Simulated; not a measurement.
# Stack of 1T-TaS2 under Zr2COS MXene, unshifted in a perpendicular field, part 2 of 3

What dipole does a perpendicular field induce in the stack of 1T-TaS2 under Zr2COS MXene, unshifted? A positive field points along +c.

Plane-wave DFT, PBE-D3(BJ), built-in PAW (the session's first sound run).

So far. Step 2 (Relaxation): The lattice constant a goes from 3.314 to 3.352 Å.

### 3. Single point, field 0

A sawtooth potential applies the field, turning back in the middle of the vacuum. With the dipole correction the typed value is the field outside the slab. The induced dipole is small, so the SCF threshold is tight.

The cell differs from the one that the last finished run ended in (c 55.175 → 29.510 Å).

Input file input.yaml:

```yaml
crystal:
  lattice:
    - [3.352458922, 0.0, 0.0]
    - [-1.676229461, 2.9033145916, 0.0]
    - [0.0, 0.0, 29.5103370145]
  atoms:
    - { symbol: S, position: [0.6666666667, 0.3333333333, 0.3049778793] }
    - { symbol: Ta, position: [0.0, 0.0, 0.3572749374] }
    - { symbol: S, position: [0.3333333333, 0.6666666667, 0.4089911955] }
    - { symbol: S, position: [0.3333333333, 0.6666666667, 0.5177013306] }
    - { symbol: Zr, position: [0.6666666667, 0.3333333333, 0.5722892839] }
    - { symbol: C, position: [0.0, 0.0, 0.6171522957] }
    - { symbol: Zr, position: [0.3333333333, 0.6666666667, 0.6646012198] }
    - { symbol: O, position: [0.6666666667, 0.3333333333, 0.6950221207] }
kpoints:
  mp_grid: { grid: [18, 18, 1] }
  band_path:
    path: [[0, 0, 0], [0.5, 0, 0], [0.33333333, 0.33333333, 0], [0, 0, 0]]
    npoints: 16
hamiltonian:
  xc: pbe
  dispersion: d3bj
scf:
  occupations: { method: fermi_dirac, width: 0.05 }
  convergence: { dr2_threshold: 1.0e-10 }
efield:
  axis: 3
  dipole_correction: true
  ramp_position: 0.97
  ramp_width: 0.06
  amplitude: 0
output:
  dos: { projected: true, e_range: [-6, 5] }
  bader: true
  write_potential: true
  write_density: true
  volumetric_format: npy
  elf: true
```

The run is started by

```sh
> dft run input.yaml --threads 4 --pin off --max-ram 6144MiB --backend cpu --events-out ev --progress --plain --runs-dir out
```

Numbers of over 12 decimals in the logs are rounded to 6 here.

The log of the run:

```text
[...]
Crystal: 8 atoms, lattice volume = 287.231 Å³
Basis set: ecut = 420 eV, 5667 PW (Γ)
Bands: 41, of which v1, the nominal top of the filled ones, is band 33 counted from 1 (32 counted from 0)
Symmetry: 6 space group operations
[...]
k-points: 37 of 324 (time reversal used)
[...]
SCF iter   1: F=—  HF=-21835.936004 eV  |F-HF|=—  |Δ(HF+E_count)|=         —  Δρ=2.37e-3  dr2=1.00e-1  ethr=1.77e-3  p=0.047 e·Å  D=2.94e-2 V/Å  ΔV_dip=-0.87 eV  dr2_dipole=2.72e-2  V_vac-E_F(+/−)=4.52/5.38 eV  ⟨swp⟩=8.4  Hψ=7501  notcnv=0  defer=10
efield: sawtooth ramp at fractional position 0.9700 (set: `efield.ramp_position`, or a place that a band, a saddle search or an elastic batch's reference lends), width 0.0600; the density the first Hamiltonian is built on has a dipole p = 0.047 e·Å; the dipole correction subtracts the counter field D = 2.94e-2 V/Å, which shifts the + side's vacuum level by -0.87 eV against the − side's; the planar-averaged density in the ramp window peaks in size at 1.7e-5 e/Å³
[...]
SCF iter   2: F=—  HF=-21835.932363 eV  |F-HF|=—  |Δ(HF+E_count)|=   3.64e-3  Δρ=1.23e-3  dr2=3.38e-2  ethr=1.54e-4  p=0.019 e·Å  D=1.20e-2 V/Å  ΔV_dip=-0.35 eV  dr2_dipole=7.91e-3  V_vac-E_F(+/−)=4.77/5.12 eV  ⟨swp⟩=2.9  Hψ=2498  notcnv=0  defer=69
[...]
SCF iter  10: F=-21835.929031 eV  HF=-21835.929031 eV  |F-HF|=8.37e-11  |Δ(HF+E_count)|=  8.95e-10  Δρ=1.57e-7  dr2=7.50e-11  ethr=1.00e-12  p=0.022 e·Å  D=1.39e-2 V/Å  ΔV_dip=-0.41 eV  dr2_dipole=6.68e-12  V_vac-E_F(+/−)=4.70/5.11 eV  ⟨swp⟩=10.1  Hψ=5933  notcnv=0
SCF 1 converged in 10 iterations: F = -21835.929031 eV  dr2 = 7.50e-11
[...]
NSCF: frozen V_eff on 49 k-points
efield: sawtooth ramp at fractional position 0.9700 (kept from the solve that this one continues, or follows in the run), width 0.0600; the density the first Hamiltonian is built on has a dipole p = 0.022 e·Å; the dipole correction subtracts the counter field D = 1.39e-2 V/Å, which shifts the + side's vacuum level by -0.41 eV against the − side's; the planar-averaged density in the ramp window peaks in size at 2.8e-6 e/Å³
WARN: The output density's exchange-correlation potential varies sharply where the density is thin. Do not read a vacuum level from v_tot or v_xc, or from such a field of the output density. On a cell that repeats whose density bears no net charge and no dipole along the vacuum's axis use v_es (v_loc + v_h of the components); under efield.dipole_correction with no amplitude use v_es + v_field, which holds any externa [...]
SCF converged after 10 iterations
Free energy (F): -21835.929031 eV
[...]
Internal energy: -21835.913045 eV  (E = F + TS)
E sigma→0 (E₀):  -21835.921038 eV
Entropy (-TS):   -0.015986 eV (-1.998 meV/atom)
Fermi energy:    2.546488 eV
Dipole field:    D = 0.013902 V/Å  (p = 0.022067 e·Å, saw-weighted, corrected)
Work function:   Φ+ = 4.7042 eV   Φ− = 5.1145 eV
Levels:          The Fermi level and band energies are counted from a zero that moves with the ramp; work functions are not
[...]
--- Band table (eV; the first three rows and the last of 37) ---
  k-point 0: bands = [... 29 lower, 1.8310, 2.6470, 2.6470, 2.6864, 2.6864, 3.0509, 3.7928, 3.7928, ... 4 higher]
  k-point 1: bands = [... 29 lower, 1.6075, 2.3189, 2.4783, 2.7684, 2.9208, 3.1821, 3.7885, 3.9722, ... 4 higher]
  k-point 2: bands = [... 29 lower, 1.4377, 1.8228, 2.1618, 2.6957, 3.3336, 3.4208, 3.6811, 4.2986, ... 4 higher]
  k-point 36: bands = [... 29 lower, -0.0506, 0.3067, 0.3342, 3.9836, 4.1990, 4.2110, 4.3963, 4.9183, ... 4 higher]
--- Bader charges: 8 sites ---
  site symbol  charge [e]  shift [e]
     0      S     -0.9195     0.0026
     1     Ta      1.8510     0.0051
     2      S     -0.8991     0.0026
     3      S     -0.9659     0.0007
     4     Zr      1.9368     0.0013
     5      C     -1.9671     0.0013
     6     Zr      2.2404     0.0005
     7      O     -1.2767     0.0002
  estimated error of the sums over rays = 8.9e-4 e
```

The job ended after 23 s (4 threads of Intel Xeon 6975P-C (Granite Rapids), shared host; peak memory 1 GiB).

Numbers from this step:

```yaml
energy_at_zero_smearing: -21835.9210 eV
work_function_upper_face: 4.704 eV
work_function_lower_face: 5.114 eV
dipole_along_the_normal: 0.02207 e·Å
step_between_the_vacuum_levels: -0.4103 eV
```

Running mean over a fixed 2.5 Å (it still follows the layers) of the planar mean; the ramp of the sawtooth is left out. Table of electron's electrostatic potential energy less the Fermi level by z:

z (Å), electron's electrostatic potential energy less the Fermi level (eV) and a bar from the least value:
```
      3.5        5.1 ##############################
      4.0        5.1 ##############################
      4.5        5.1 ##############################
      5.0        5.1 ##############################
      5.5        5.1 ##############################
      6.0        5.1 ##############################
      6.5        5.0 ##############################
      7.0        4.6 #############################
      7.5        2.9 ##########################
      8.0        0.5 #####################
      8.5       -2.0 #################
      9.0       -4.9 ###########
      9.5       -8.7 ####
     10.0      -10.4 #
     10.5      -10.5 #
     11.0      -10.5 #
     11.5       -9.3 ###
     12.0       -5.6 ##########
     12.5       -2.4 ################
     13.0        0.1 #####################
     13.5        1.8 ########################
     14.0        1.7 ########################
     14.5        0.0 ####################
     15.0       -2.1 #################
     15.5       -5.5 ##########
     16.0       -8.8 ####
     16.5       -9.7 ##
     17.0       -9.8 ##
     17.5       -9.8 ##
     18.0       -9.2 ###
     18.5       -9.3 ###
     19.0      -10.5 #
     19.5      -10.9 
     20.0       -9.8 ##
     20.5       -7.4 #######
     21.0       -3.3 ##############
     21.5        0.7 ######################
     22.0        3.4 ###########################
     22.5        4.5 #############################
     23.0        4.7 #############################
     23.5        4.7 #############################
     24.0        4.7 #############################
     24.5        4.7 #############################
     25.0        4.7 #############################
     25.5        4.7 #############################
     26.0        4.7 #############################
```

The density of states has structure finer than the step of the table below, so its rows give means over 0.2 eV, whole bins alone (the curve runs from -6 to 1.99 eV). Peaks (eV: height): -5.39: 12.4, -4.76: 19.2, -4.04: 20.5, -3.90: 17.2, -3.68: 14.2, -3.30: 14.5, -2.20: 13.4.

Density of states against energy, zero at the Fermi level; means over each step:

```
energy (eV)  density of states (states/eV a cell)
       -5.8                                  2.95
       -5.6                                  3.37
       -5.4                                  6.85
       -5.2                                  7.50
       -5.0                                  7.92
       -4.8                                  7.85
       -4.6                                  4.60
       -4.4                                  8.42
       -4.2                                  4.22
       -4.0                                  8.29
       -3.8                                  9.19
       -3.6                                  4.78
       -3.4                                  6.10
       -3.2                                  4.64
       -3.0                                  4.72
       -2.8                                  5.20
       -2.6                                  8.02
       -2.4                                  9.25
       -2.2                                  7.48
       -2.0                                  4.35
       -1.8                                  3.01
       -1.6                                  3.71
       -1.4                                  4.37
       -1.2                                  3.11
       -1.0                                  3.05
       -0.8                                  2.48
       -0.6                                  1.53
       -0.4                                  1.37
       -0.2                                  1.40
        0.0                                  2.06
        0.2                                  3.23
        0.4                                  2.02
        0.6                                  2.27
        0.8                                  3.49
        1.0                                  2.43
        1.2                                  3.03
        1.4                                  2.67
        1.6                                  3.07
        1.8                                  3.05
```

Projected DOS per atom over height of the atomic layer and energy from the Fermi level. Layers: S Ta S S Zr C Zr O from below.

Ten even steps from '_' (0.02 states/eV) to '@' (3.20 states/eV), each cell a mean:
```
__--____..__..__
__--____..__..__
__::____..__..__
__::____..__..__
__--____..______
__--____________
__..____________
__..__::________
______--__..____
______++__::____
..__..::__..____
--..------==....
::__::==++**....
--..::::..::____
::..::--::::____
====----....____
--------..____==
------::......**
......____..--@@
==--++______::++
......____..--**
......________..
```
Columns: height of the atomic layer (Å) from 9 to 20.5 (not evenly spaced); rows upwards: energy from the Fermi level (eV) from -5.96 to 1.96.

The electronic bands at the labelled points (eV, zero at the Fermi level):

```
  point  band 29  band 30  band 31  band 32  band 33  band 34  band 35  band 36
      Γ    -0.72    -0.72     0.10     0.10     0.14     0.14     0.50     1.25
halfway    -2.08    -1.96    -1.16    -0.91    -0.47     0.39     1.66     1.71
      M    -2.46    -1.93    -1.48    -0.98    -0.88    -0.08     2.43     2.53
halfway    -2.70    -2.48    -2.22    -1.60     0.12     1.00     2.26     2.56
      K    -3.16    -2.60    -2.24    -2.21     1.44     1.65     1.66     1.85
halfway    -2.17    -2.05    -1.80    -1.18     0.35     0.79     1.22     1.61
      Γ    -0.72    -0.72     0.10     0.10     0.14     0.14     0.50     1.25
```

Valence density in the ca plane at fractional y = 0.333, with atoms of S and Zr and O within 0.2 Å of it. It is the smooth field of the valence electrons, not physical close to the nuclei.

Values in e/Å³, 5 rows by 16 columns, each cell a mean:
```
0.0 0.0 0.0 0.0 0.0 0.0 0.3 0.9 0.4 0.2 0.2 0.0 0.0 0.2 0.9 1.8
0.0 0.0 0.0 0.0 0.0 0.0 0.6 0.7 0.6 0.1 0.1 0.0 0.0 0.1 1.9 3.5
0.0 0.0 0.0 0.0 0.0 0.0 0.3 0.9 0.4 0.2 0.2 0.0 0.0 0.2 0.9 1.9
0.0 0.0 0.0 0.0 0.0 0.0 0.1 0.2 0.4 0.5 0.5 0.1 0.1 0.4 0.3 0.3
0.0 0.0 0.0 0.0 0.0 0.0 0.1 0.2 0.4 0.5 0.5 0.1 0.1 0.4 0.3 0.2
```
Columns run along c (16.0 Å, from fractional 0.06 to 0.60 of the cell), rows up along a (3.4 Å). Atoms in or near the plane, at fractional coordinates: S at (0.30, 0.67), Zr at (0.57, 0.67).

ELF in the ca plane at fractional y = 0.333, with atoms of S and Zr and O within 0.2 Å of it. It is the smooth field of the valence electrons, not physical close to the nuclei.

Values, 5 rows by 16 columns, each cell a mean:
```
0.64 0.21 0.32 0.18 0.04 0.33 0.32 0.62 0.31 0.21 0.45 0.72 0.28 0.02 0.00 0.00
0.62 0.26 0.07 0.02 0.01 0.08 0.32 0.51 0.40 0.14 0.63 0.69 0.40 0.03 0.00 0.00
0.65 0.21 0.31 0.18 0.04 0.32 0.32 0.64 0.31 0.20 0.46 0.73 0.28 0.02 0.00 0.00
0.28 0.22 0.69 0.57 0.16 0.71 0.61 0.19 0.54 0.35 0.21 0.18 0.05 0.00 0.00 0.00
0.27 0.23 0.70 0.59 0.16 0.72 0.63 0.19 0.56 0.35 0.19 0.15 0.04 0.00 0.00 0.00
```
Columns run along c (16.0 Å, from fractional 0.32 to 0.87 of the cell), rows up along a (3.4 Å). Atoms in or near the plane, at fractional coordinates: Zr at (0.57, 0.67), O at (0.70, 0.67).

Electrostatic potential energy in the ca plane at fractional y = 0.333, with atoms of S and Zr and O within 0.2 Å of it. With pseudopotentials it is smooth inside the atoms' cores, unlike the true potential.

Values in eV, 5 rows by 16 columns, each cell a mean:
```
 -7   0   4   6   8   6  -4 -31  -7   2  -4  -5   7   7   7   7
-18   4   6   7   8   7 -13 -44 -18   4 -16 -27   7   8   7   7
 -8   1   4   6   8   6  -5 -32  -7   2  -5  -6   7   7   7   7
 -3  -9  -2   4   7   3   1  -1   2  -2  -8   3   7   7   7   7
 -3 -10  -2   4   7   3   1   0   2  -2  -8   3   7   7   7   7
```
Columns run along c (16.0 Å, from fractional 0.32 to 0.87 of the cell; values clipped at the 3rd and 97th percentile), rows up along a (3.4 Å). Atoms in or near the plane, at fractional coordinates: Zr at (0.57, 0.67), O at (0.70, 0.67).

The work function of the upper face is 4.70 eV.

### 4. Single point, field 0.05 V/Å

Changes to input.yaml since step 3:

```diff
@@ -30,6 +30,4 @@
   ramp_width: 0.06
-  amplitude: 0
+  amplitude: 0.05
 output:
-  dos: { projected: true, e_range: [-6, 5] }
-  bader: true
   write_potential: true
@@ -37,2 +35 @@
   volumetric_format: npy
-  elf: true
```

The log of the run:

```text
[...]
Crystal: 8 atoms, lattice volume = 287.231 Å³
Basis set: ecut = 420 eV, 5667 PW (Γ)
Bands: 41, of which v1, the nominal top of the filled ones, is band 33 counted from 1 (32 counted from 0)
Symmetry: 6 space group operations
[...]
k-points: 37 of 324 (time reversal used)
[...]
k-point 0: bands = [... 29 lower, 1.8215, 2.6419, 2.6419, 2.6786, 2.6786, 3.0412, 3.7896, 3.7896, ... 4 higher]
  k-point 1: bands = [... 29 lower, 1.5982, 2.3139, 2.4734, 2.7601, 2.9126, 3.1724, 3.7850, 3.9690, ... 4 higher]
  k-point 2: bands = [... 29 lower, 1.4334, 1.8170, 2.1568, 2.6873, 3.3252, 3.4132, 3.6752, 4.2955, ... 4 higher]
  k-point 36: bands = [... 29 lower, -0.0545, 0.3031, 0.3277, 3.9756, 4.1898, 4.2016, 4.3943, 4.9196, ... 4 higher]
[key lines of the parts left out:]
SCF converged after 16 iterations
Free energy (F): -21835.931005 eV
Fermi energy:    2.539522 eV
Dipole field:    D = 0.035833 V/Å  (p = 0.056879 e·Å, saw-weighted, corrected)
```

Elapsed: 13 s, on 4 threads; peak memory 0.97 GiB; 52 s of CPU time.

The dipole is 0.0569 e·Å, 0.0348 e·Å from its value without field.

### 5. Single point, field -0.05 V/Å

Changes to input.yaml since step 4:

```diff
@@ -30,3 +30,3 @@
   ramp_width: 0.06
-  amplitude: 0.05
+  amplitude: -0.05
 output:
```

The log of the run:

```text
[...]
Crystal: 8 atoms, lattice volume = 287.231 Å³
Basis set: ecut = 420 eV, 5667 PW (Γ)
Bands: 41, of which v1, the nominal top of the filled ones, is band 33 counted from 1 (32 counted from 0)
Symmetry: 6 space group operations
[...]
k-points: 37 of 324 (time reversal used)
[...]
k-point 0: bands = [... 29 lower, 1.8404, 2.6519, 2.6519, 2.6940, 2.6940, 3.0606, 3.7959, 3.7959, ... 4 higher]
  k-point 1: bands = [... 29 lower, 1.6166, 2.3237, 2.4830, 2.7765, 2.9288, 3.1916, 3.7918, 3.9753, ... 4 higher]
  k-point 2: bands = [... 29 lower, 1.4419, 1.8284, 2.1667, 2.7040, 3.3418, 3.4282, 3.6869, 4.3015, ... 4 higher]
  k-point 36: bands = [... 29 lower, -0.0467, 0.3101, 0.3406, 3.9914, 4.2081, 4.2203, 4.3982, 4.9169, ... 4 higher]
[key lines of the parts left out:]
SCF converged after 16 iterations
Free energy (F): -21835.928797 eV
Fermi energy:    2.553321 eV
Dipole field:    D = -0.008022 V/Å  (p = -0.012733 e·Å, saw-weighted, corrected)
```

Run time: 13 s. Hardware: 4 threads; peak memory 0.97 GiB; 51 s of CPU time.

The dipole is -0.0127 e·Å, -0.0348 e·Å from its value without field.

### 6. Single point, field 0.1 V/Å

Changes to input.yaml since step 5:

```diff
@@ -30,3 +30,3 @@
   ramp_width: 0.06
-  amplitude: -0.05
+  amplitude: 0.1
 output:
```

The log of the run:

```text
[...]
Crystal: 8 atoms, lattice volume = 287.231 Å³
Basis set: ecut = 420 eV, 5667 PW (Γ)
Bands: 41, of which v1, the nominal top of the filled ones, is band 33 counted from 1 (32 counted from 0)
Symmetry: 6 space group operations
[...]
k-points: 37 of 324 (time reversal used)
[...]
k-point 0: bands = [... 29 lower, 1.8118, 2.6366, 2.6366, 2.6708, 2.6708, 3.0312, 3.7862, 3.7862, ... 4 higher]
  k-point 1: bands = [... 29 lower, 1.5888, 2.3088, 2.4684, 2.7518, 2.9042, 3.1625, 3.7815, 3.9656, ... 4 higher]
  k-point 2: bands = [... 29 lower, 1.4289, 1.8111, 2.1517, 2.6787, 3.3167, 3.4054, 3.6692, 4.2923, ... 4 higher]
  k-point 36: bands = [... 29 lower, -0.0586, 0.2994, 0.3211, 3.9675, 4.1804, 4.1921, 4.3922, 4.9207, ... 4 higher]
[key lines of the parts left out:]
SCF converged after 15 iterations
Free energy (F): -21835.934719 eV
Fermi energy:    2.532423 eV
Dipole field:    D = 0.057760 V/Å  (p = 0.091685 e·Å, saw-weighted, corrected)
```

The job ended after 13 s (4 threads; peak memory 0.96 GiB; 50 s of CPU time).

The dipole is 0.0917 e·Å, 0.0696 e·Å from its value without field.

### 7. Atoms held, field 0.2 V/Å

Changes to input.yaml since step 6:

```diff
@@ -30,3 +30,3 @@
   ramp_width: 0.06
-  amplitude: 0.1
+  amplitude: 0.2
 output:
```

The log of the run:

```text
[...]
Crystal: 8 atoms, lattice volume = 287.231 Å³
Basis set: ecut = 420 eV, 5667 PW (Γ)
Bands: 41, of which v1, the nominal top of the filled ones, is band 33 counted from 1 (32 counted from 0)
Symmetry: 6 space group operations
[...]
k-points: 37 of 324 (time reversal used)
[...]
k-point 0: bands = [... 29 lower, 1.7921, 2.6254, 2.6254, 2.6550, 2.6550, 3.0108, 3.7790, 3.7790, ... 4 higher]
  k-point 1: bands = [... 29 lower, 1.5696, 2.2981, 2.4579, 2.7346, 2.8871, 3.1423, 3.7739, 3.9585, ... 4 higher]
  k-point 2: bands = [... 29 lower, 1.4196, 1.7988, 2.1410, 2.6612, 3.2992, 3.3890, 3.6571, 4.2854, ... 4 higher]
  k-point 36: bands = [... 29 lower, -0.0673, 0.2917, 0.3074, 3.9509, 4.1613, 4.1727, 4.3874, 4.9224, ... 4 higher]
[key lines of the parts left out:]
SCF converged after 16 iterations
Free energy (F): -21835.947369 eV
Fermi energy:    2.517818 eV
Dipole field:    D = 0.101629 V/Å  (p = 0.161320 e·Å, saw-weighted, corrected)
```

Wall time 13 s (4 threads); peak memory 0.97 GiB; 52 s of CPU time.

The dipole is 0.161 e·Å, 0.139 e·Å from its value without field.

### 8. Atoms held, field 0.3 V/Å

Changes to input.yaml since step 7:

```diff
@@ -30,4 +30,6 @@
   ramp_width: 0.06
-  amplitude: 0.2
+  amplitude: 0.3
 output:
+  dos: { projected: true, e_range: [-6, 5] }
+  bader: true
   write_potential: true
@@ -35 +37,2 @@
   volumetric_format: npy
+  elf: true
```

The log of the run:

```text
[...]
Crystal: 8 atoms, lattice volume = 287.231 Å³
Basis set: ecut = 420 eV, 5667 PW (Γ)
Bands: 41, of which v1, the nominal top of the filled ones, is band 33 counted from 1 (32 counted from 0)
Symmetry: 6 space group operations
[...]
k-points: 37 of 324 (time reversal used)
[...]
--- Bader charges: 8 sites ---
  site symbol  charge [e]  shift [e]
     0      S     -0.9330     0.0026
     1     Ta      1.8483     0.0051
     2      S     -0.8988     0.0026
     3      S     -0.9660     0.0007
     4     Zr      1.9382     0.0013
     5      C     -1.9666     0.0013
     6     Zr      2.2448     0.0005
     7      O     -1.2671     0.0002
  estimated error of the sums over rays = 8.6e-4 e
[key lines of the parts left out:]
SCF converged after 16 iterations
Free energy (F): -21835.966984 eV
Fermi energy:    2.502653 eV
Dipole field:    D = 0.145514 V/Å  (p = 0.230980 e·Å, saw-weighted, corrected)
```

Wall time 26 s (4 threads); peak memory 0.99 GiB.

The dipole is 0.231 e·Å, 0.209 e·Å from its value without field.

(Part 2 of 3 ends here.)

[Logs are printed without paths, hosts, clocks, repeated set-up lines and the standing remarks that a program may print on its own settings, such as how far it seeks lower states.]

[Hosts, paths, dates, database ids (printed as entryN), source tags and the programs' standing remarks are cut or masked in the printed files.]

[Maps of the electrostatic potential energy from the program leave out the sawtooth potential of an applied field or a dipole correction, so their vacuum need not be flat; planar profiles and work functions include it.]

[The density of states shown here was stored with 400 of the rows of the run's finer table, so its peaks can read low, often by over a quarter, or be missed, and its means over a window can be off by a tenth or more.]
